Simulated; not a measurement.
# TlBi (model cell, started as wurtzite): a soft mode frozen in

Which phase does TlBi (model cell, started as wurtzite) fall into along its unstable mode, and how much energy does it gain?

Program: an electronic-structure code. Level of theory: DFT PBEsol, scalar-relativistic, plane waves, PAW. Results are calculated unless marked as measured.

This is a report of a sequence of runs, with most program output left out.

The structure was built from a prototype and need not be the compound's stable phase.

**1. Starting point**

It takes space group P6_3mc (No. 186, hexagonal). The conventional cell has a = 4.844 Å, b = 4.844 Å, c = 7.922 Å, α = 90.00°, β = 90.00°, γ = 120.00°. Nearest to Tl lie 4 Bi at 2.96 to 2.98 Å. Nearest to Bi lie 4 Tl at 2.96 to 2.98 Å. Farther neighbours are not listed.

**2. Phonons on a q mesh**

The cell comes from relaxations at this level that are not shown. The mesh has a single point along some directions, so zone-edge points there are not solved. Linear response on a 2×2×1 q mesh gives force constants as far as a supercell of that size would.

Contents of input.yaml:

```yaml
crystal:
  lattice:
    - [4.8438373941, 0.0, 0.0]
    - [-2.4219186971, 4.1948862351, 0.0]
    - [0.0, 0.0, 7.9220757122]
  atoms:
    - { symbol: Tl, position: [0.3333333333, 0.6666666667, -0.0007403796] }
    - { symbol: Tl, position: [0.6666666667, 0.3333333333, 0.4992596204] }
    - { symbol: Bi, position: [0.3333333333, 0.6666666667, 0.3757403796] }
    - { symbol: Bi, position: [0.6666666667, 0.3333333333, 0.8757403796] }
kpoints:
  mp_grid: { grid: [12, 12, 6] }
hamiltonian:
  xc: pbesol
scf:
  occupations: { method: methfessel_paxton, width: 0.2 }
output:
  eigenvalues: true
phonons:
  method: dfpt
  qmesh: [2, 2, 1]
  temperatures: { t_max: 1000, t_step: 50 }
  qpath:
    path:
      - [[0.0, 0.0, 0.0], [0.5, 0.0, 0.0], [0.33333333, 0.33333333, 0.0], [0.0, 0.0, 0.0], [0.0, 0.0, 0.5], [0.5, 0.0, 0.5], [0.33333333, 0.33333333, 0.5], [0.0, 0.0, 0.5]]
      - [[0.5, 0.0, 0.5], [0.5, 0.0, 0.0]]
      - [[0.33333333, 0.33333333, 0.5], [0.33333333, 0.33333333, 0.0]]
    npoints: 10
```

On the command line:

```sh
$ dft run input.yaml --threads 4 --pin off --max-ram 7168MiB --backend cpu --events-out ev --progress --plain --runs-dir out
```

The job ended after 4.6 min (4 threads of Arm Neoverse V2, shared host; peak memory 3.3 GiB).

This step gave:

```
volume per atom                                               : 40.24 Å³
gap on the k-mesh                                             : 0 eV
sum-rule residual before enforcement                          : 4.84e-5 eV/Å²
point group                                                   : 6mm
highest optical mode at the zone centre (no LO-TO term)       : 111 cm⁻¹
lowest optical zone-centre mode                               : 4.65 cm⁻¹
lowest mode on the q mesh (acoustic modes at Γ apart)         : -18.59 cm⁻¹
highest frequency at a solved wavevector (no LO-TO term at Γ) : 113.6 cm⁻¹
```

Frequencies (cm⁻¹) solved at each irreducible wavevector; negative means imaginary. Frequencies by wavevector, by row:

```
q in reciprocal lattice units  star  mode 1  mode 2  mode 3  mode 4  mode 10  mode 11  mode 12
                        0 0 0     1       0       0       0     4.7    108.8      111      111
                     0 -0.5 0     3   -18.6     -14    11.6    23.1    112.1    112.5    113.6
```

Symmetry leaves 2 wavevectors to solve. The lowest mode among them, the acoustic zeros apart, lies at q = (0, -0.5, 0) and is imaginary, 18.6i cm⁻¹, so the energy falls along it.

**3. The mode frozen in, largest atomic shift 0 Å**

The mode followed lies at q = (0, -0.5, 0) with frequency 18.6i cm⁻¹, the softest among the wavevectors solved. At small amplitude the distorted cell has space group no. 26 by a symmetry search on the positions. The undistorted cell that holds it gives the zero of energy on the same k mesh.

System of this step: TlBi (model cell, started as wurtzite). Symmetry: P6_3mc, No. 186, hexagonal system. Conventional cell: a = 4.844 Å, b = 4.844 Å, c = 7.922 Å, α = 90.00°, β = 90.00°, γ = 120.00°. Tl has 4 Bi at 2.96 to 2.98 Å nearest. Nearest to Bi lie 4 Tl at 2.96 to 2.98 Å. Farther neighbours are not listed.

Contents of input.yaml:

```yaml
crystal:
  lattice:
    - [-4.8438373941, 0.0, 0.0]
    - [0.0, 0.0, -7.9220757122]
    - [0.0, -8.3897724702, 0.0]
  atoms:
    - { symbol: Tl, position: [0.5, 0.0007403796, 0.1666666667] }
    - { symbol: Tl, position: [1.0, 0.0007403796, 0.6666666667] }
    - { symbol: Tl, position: [1.0, 0.5007403796, 0.3333333333] }
    - { symbol: Tl, position: [0.5, 0.5007403796, 0.8333333333] }
    - { symbol: Bi, position: [0.5, 0.6242596204, 0.1666666667] }
    - { symbol: Bi, position: [1.0, 0.6242596204, 0.6666666667] }
    - { symbol: Bi, position: [1.0, 0.1242596204, 0.3333333333] }
    - { symbol: Bi, position: [0.5, 0.1242596204, 0.8333333333] }
kpoints:
  mp_grid: { grid: [8, 6, 4] }
hamiltonian:
  xc: pbesol
scf:
  occupations: { method: methfessel_paxton, width: 0.2 }
output:
  forces: true
  stress: true
  eigenvalues: true
```

Elapsed: 21 s, on 4 threads; peak memory 1.3 GiB; 83 s of CPU time.

Numbers from this step:

| Quantity | Value |
| --- | --- |
| pressure | -0.004245 GPa |
| energy from the undistorted cell | 0 meV/atom |

The run ends at a pressure of 0.00 GPa, with forces up to 0.0021 eV/Å.

**4. The mode frozen in, largest atomic shift 0.32 Å**

The atoms are moved along the unstable eigenvector, the largest shift by 0.32 Å, with the cell fixed.

input.yaml, the sections that differ from step 3:

```yaml
crystal:
  lattice:
    - [-4.8438373941, 0.0, 0.0]
    - [0.0, 0.0, -7.9220757122]
    - [0.0, -8.3897724702, 0.0]
  atoms:
    - { symbol: Tl, position: [0.5, 0.0337024677, 0.1446201698] }
    - { symbol: Tl, position: [1.0, -0.0322217085, 0.6887131636] }
    - { symbol: Tl, position: [1.0, 0.4677782915, 0.3112868364] }
    - { symbol: Tl, position: [0.5, 0.5337024677, 0.8553798302] }
    - { symbol: Bi, position: [0.5, 0.6497278433, 0.18369469] }
    - { symbol: Bi, position: [1.0, 0.5987913975, 0.6496386433] }
    - { symbol: Bi, position: [1.0, 0.0987913975, 0.3503613567] }
    - { symbol: Bi, position: [0.5, 0.1497278433, 0.81630531] }
# kpoints, hamiltonian, scf, output: as in step 3
```

Wall time 24 s (4 threads); peak memory 1.3 GiB.

This step gave:

* pressure: -0.4580 GPa
* energy from the undistorted cell: -4.025 meV/atom

The energy, extrapolated to zero smearing, is -4.03 meV/atom against the undistorted cell.

The run ends at a pressure of -0.46 GPa, with forces up to 0.32 eV/Å.

**5. Energy along the mode, all amplitudes (two of the runs are shown above)**

An imaginary frequency means negative curvature, so the energy should fall and then rise again as anharmonic terms take over.

Numbers from this step:

```
depth at the lowest point sampled  : 4.025 meV/atom
largest atomic shift at that point : 0.32 Å
```

The energy from the parent by largest atomic shift:

```
largest atomic shift (Å)  energy from the parent (meV/atom)
                   0.000                                  0
                   0.040                             -0.154
                   0.080                             -0.596
                   0.140                              -1.67
                   0.220                              -3.35
                   0.320                              -4.03
                   0.450                               2.41
                   0.600                               26.8
```

Displacement at unit largest shift by atom:

```
atom  x (Å)   y (Å)   z (Å)   size
 Tl1  0.000   0.578  -0.816  1.000
 Tl2  0.000  -0.578   0.816  1.000
 Tl3  0.000   0.578   0.816  1.000
 Tl4  0.000  -0.578  -0.816  1.000
 Bi5  0.000  -0.446  -0.631  0.773
 Bi6  0.000   0.446   0.631  0.773
 Bi7  0.000  -0.446   0.631  0.773
 Bi8  0.000   0.446  -0.631  0.773
```

The lowest of the steps tried is at 0.32 Å, 4.03 meV/atom below the parent; the bottom of the well need not coincide with a step.

**6. Relaxation from the frozen mode**

Starting from the lowest point found, all atoms and the cell are let go, so that strain and other modes of the same symmetry can join in.

Changes to input.yaml since step 4:

```diff
@@ -24 +24,6 @@
   eigenvalues: true
+relax:
+  adjacent_minimum: "off"
+  f_tol: 0.002
+  max_steps: 120
+  cell: { stress_tol: 0.03 }
```

Wall time 11 min (4 threads); peak memory 1.5 GiB; 42 min of CPU time.

Relaxation path (22 of 23):

```
step  energy less that of the first step (eV)  largest force component (eV/Å)  pressure (GPa)  volume (Å³)
   1                                   0.0000                          0.3013           -0.46       321.94
   2                                  -0.0701                          0.2204            0.23       312.99
   3                                  -0.1774                          0.1325            0.12       304.41
   4                                  -0.2762                          0.1390           -0.19       297.93
   5                                  -0.3821                          0.1693           -0.32       290.82
   6                                  -0.5061                          0.3147           -0.34       282.86
   7                                  -0.6746                          0.4291           -0.17       274.41
   8                                  -0.8728                          0.4593            0.22       266.49
   9                                  -1.1072                          0.5939            0.51       260.03
  10                                  -1.3260                          0.6244            0.62       254.93
  11                                  -1.5408                          0.4551            0.04       253.36
  13                                  -1.8641                          0.2462           -0.03       245.44
  14                                  -1.9774                          0.1327           -0.17       243.06
  15                                  -2.0425                          0.0943            0.26       239.71
  16                                  -2.0755                          0.0871           -0.30       242.37
  17                                  -2.0821                          0.0184            0.08       240.92
  18                                  -2.0823                          0.0030            0.01       241.46
  19                                  -2.0823                          0.0021           -0.02       241.61
  20                                  -2.0823                          0.0002            0.00       241.52
 21*                                  -2.0740                          0.0002           -0.03       241.52
  22                                  -2.0741                          0.0003            0.00       241.34
 23*                                  -2.0740                          0.0003            0.00       241.34
```

Relaxation steps marked * repeat the geometry before them on a plane-wave basis chosen anew for their cell, so energy and pressure can jump there. Other such steps can lie between the rows shown.

Forces are held to the 4 operations that the run works with; a distortion that breaks them can't arise in this run.

```
     cell as run  before  after   change
           a (Å)   4.844  4.700   -3.0 %
           b (Å)   7.922  7.056  -10.9 %
           c (Å)   8.390  7.276  -13.3 %
volume (Å³/atom)   40.24  30.17  -25.0 %
```

The atoms that moved most (Å, as changes of fractional coordinates times the final cell):

```
atom     dx      dy      dz  length
 Bi8  0.000   2.301  -0.267   2.317
 Bi5  0.000  -2.301  -0.267   2.317
 Tl1  0.000   1.052  -1.085   1.512
 Tl4  0.000  -1.052  -1.085   1.512
 Bi6  0.000  -0.550   1.138   1.264
 Bi7  0.000   0.550   1.138   1.264
 Tl2  0.000  -0.517   0.214   0.559
 Tl3  0.000   0.517   0.214   0.559
```

This step gave:

```
pressure        : -6.47e-4 GPa
volume per atom : 30.17 Å³
```

The distorted start has space group Pmc2_1; the relaxation ends in Pmma.

**7. The new phase in its own primitive cell**

The relaxed structure is symmetrised, reduced to its primitive cell and relaxed tightly, as its phonons need.

Contents of input.yaml:

```yaml
crystal:
  lattice:
    - [7.0564711315, 0.0, 0.0]
    - [0.0, 4.7003909296, 0.0]
    - [0.0, 0.0, 7.276328139]
  atoms:
    - { symbol: Tl, position: [0.0, 0.5, 0.0] }
    - { symbol: Tl, position: [0.75, 0.0, 0.2402563722] }
    - { symbol: Tl, position: [0.25, 0.0, 0.7597436278] }
    - { symbol: Tl, position: [0.5, 0.5, 0.0] }
    - { symbol: Bi, position: [0.5, 0.5, 0.5] }
    - { symbol: Bi, position: [0.25, 0.0, 0.2747893208] }
    - { symbol: Bi, position: [0.75, 0.0, 0.7252106792] }
    - { symbol: Bi, position: [0.0, 0.5, 0.5] }
kpoints:
  mp_grid: { grid: [6, 8, 6] }
hamiltonian:
  xc: pbesol
scf:
  occupations: { method: methfessel_paxton, width: 0.2 }
output:
  forces: true
  stress: true
  eigenvalues: true
relax:
  adjacent_minimum: "off"
  f_tol: 0.001
  max_steps: 60
  cell: { stress_tol: 0.01 }
```

Wall time 91 s (4 threads); peak memory 1.3 GiB; 6 min of CPU time.

The steps of the relaxation:

```
step  energy less that of the first step (eV)  largest force component (eV/Å)  pressure (GPa)  volume (Å³)
   1                                   0.0000                          0.0048            0.00       241.34
   2                                  -0.0021                          0.0016            0.01       241.32
   3                                  -0.0027                          0.0082           -0.01       241.36
   4                                  -0.0027                          0.0111            0.04       241.22
   5                                  -0.0028                          0.0006            0.00       241.38
  6*                                  -0.0028                          0.0006           -0.01       241.38
```

Relaxation steps marked * repeat the geometry before them on a plane-wave basis chosen anew for their cell, so energy and pressure can jump there. Relaxation step 4 was tried and not accepted.

The run keeps the 8 symmetry operations that it works with, so distortions that break them were not tested.

```
conventional cell, symmetrised  before  after  change
                         a (Å)   7.056  7.119  +0.9 %
                         b (Å)   4.700  4.670  -0.6 %
                         c (Å)   7.276  7.260  -0.2 %
              volume (Å³/atom)   30.17  30.17  +0.0 %
```

This step gave:

```yaml
pressure: -0.005048 GPa
```

The largest force component left is 0.57 meV/Å and the pressure is -0.005 GPa, within the tolerances set. The cell now holds 30.17 Å³/atom.

**8. Modes of the new phase, k-mesh 6×8×6**

A relaxed structure may still be a saddle point, so its zone-centre modes are computed. No field response is asked, since the mesh shows no gap.

Contents of input.yaml:

```yaml
crystal:
  lattice:
    - [7.1189352045, 0.0, 0.0]
    - [0.0, 4.6703871911, 0.0]
    - [0.0, 0.0, 7.2598573011]
  atoms:
    - { symbol: Tl, position: [0.0, 0.5, 0.0] }
    - { symbol: Tl, position: [0.75, 0.0, 0.2406689195] }
    - { symbol: Tl, position: [0.25, 0.0, 0.7593310805] }
    - { symbol: Tl, position: [0.5, 0.5, 0.0] }
    - { symbol: Bi, position: [0.5, 0.5, 0.5] }
    - { symbol: Bi, position: [0.25, 0.0, 0.2746588017] }
    - { symbol: Bi, position: [0.75, 0.0, 0.7253411983] }
    - { symbol: Bi, position: [0.0, 0.5, 0.5] }
kpoints:
  mp_grid: { grid: [6, 8, 6] }
hamiltonian:
  xc: pbesol
scf:
  occupations: { method: methfessel_paxton, width: 0.2 }
output:
  eigenvalues: true
phonons:
  method: dfpt
```

Wall time 9.3 min (4 threads); peak memory 4.2 GiB; 36 min of CPU time.

This step gave:

| Property | Result |
| --- | --- |
| sum-rule residual before enforcement | 2.06e-4 eV/Å² |
| point group | mmm |
| highest optical mode at the zone centre (no LO-TO term) | 80.46 cm⁻¹ |
| lowest optical zone-centre mode | 20.78 cm⁻¹ |

Patterns of degenerate modes are one choice out of their space. Modes at Γ, with each element's share of the kinetic energy:

```
mode  frequency (cm⁻¹)  symmetry  Tl %  Bi %
   1               0.0  acoustic    49    51
   2               0.0  acoustic    49    51
   3               0.0  acoustic    49    51
   4              20.8       B2u    32    68
   5              25.9        Au     6    94
   6              26.4       B1u    31    69
   7              27.9       B3u    17    83
   8              28.9       B3u    23    77
   9              35.0       B3u    72    28
  10              36.7       B3u    72    28
  11              40.4       B2g    66    34
  12              43.4       B1u    81    19
  13              43.7        Ag    75    25
  14              46.4        Au    94     6
  15              47.9       B2u    45    55
  16              48.2       B3g   100     0
  17              59.8       B1u    45    55
  18              61.7       B3g     0   100
  19              64.9        Ag    25    75
  20              65.6       B2g    34    66
  21              68.3       B2u    74    26
  22              68.6       B1u    77    23
  23              68.7       B3u    67    33
  24              80.5       B1u    17    83
```

Displacements in mode 4 (20.8 cm⁻¹), the largest set to 1:
```
Tl1  0.00 -0.16  0.00
Tl2  0.00 -0.69  0.00
Tl3  0.00 -0.69  0.00
Tl4  0.00 -0.16  0.00
Bi5  0.00 -0.17  0.00
Bi6  0.00  1.00  0.00
Bi7  0.00  1.00  0.00
Bi8  0.00 -0.17  0.00
```

Displacements in mode 15 (47.9 cm⁻¹), the largest set to 1:
```
Tl1  0.00 -0.91  0.00
Tl2  0.00 -0.08  0.00
Tl3  0.00 -0.08  0.00
Tl4  0.00 -0.91  0.00
Bi5  0.00  1.00  0.00
Bi6  0.00 -0.03  0.00
Bi7  0.00 -0.03  0.00
Bi8  0.00  1.00  0.00
```

Before it was imposed, the acoustic sum rule was missed by 2.1e-4 eV/Å². Small misses are needed for a sound result but don't prove that mesh and cutoff are converged. The lowest optical mode is real, 20.8 cm⁻¹.

**9. What came out**

```yaml
unstable_mode_of_the_parent: q = (0, -0.5, 0), 19i cm⁻¹
depth_at_the_lowest_point_sampled: 4.03 meV/atom
largest_atomic_shift_at_that_point: 0.32 Å
space_group_reached_within_0p01_a: Pmma
energy_gained_over_the_parent_first_relaxation_on_the_mesh_of_the_frozen_mode: 263 meV/atom
volume_per_atom_phase_reached: 30.2 Å³
lowest_optical_zone_centre_mode_phase_reached: 20.8 cm⁻¹
highest_optical_mode_at_the_zone_centre_no_lo_to_term_phase_reached: 80.5 cm⁻¹
```

What this shows: Along this mode the structure falls into Pmma, 263 meV/atom below the parent. At the parent's cell the well is 4.025 meV/atom deep on the steps tried, with its lowest point at a shift of 0.32 Å. Relaxing atoms and cell changes the gain by +259.32 meV/atom against the lowest step (energies at zero smearing). Most of the total comes from this relaxation. The new phase has no imaginary mode at the zone centre of its cell; other wavevectors were not checked. Each path keeps the symmetry of its pattern, so a lower phase may lie along a pattern not tried. The q mesh is too sparse to interpolate, so only the solved wavevectors are given. With no gap, or one that is small against the smearing, the frequencies hang on the k mesh and the smearing, most of all near Kohn anomalies. Spin-orbit coupling is left out, which can matter for the heavy elements here. The starting cell was built on a prototype and not taken from a measurement, so the phase need not exist.

[Logs are printed without paths, hosts, clocks, repeated set-up lines and the standing remarks that a program may print on its own settings, such as how far it seeks lower states.]

[Hosts, paths, dates, database ids (printed as entryN), source tags and the programs' standing remarks are cut or masked in the printed files.]
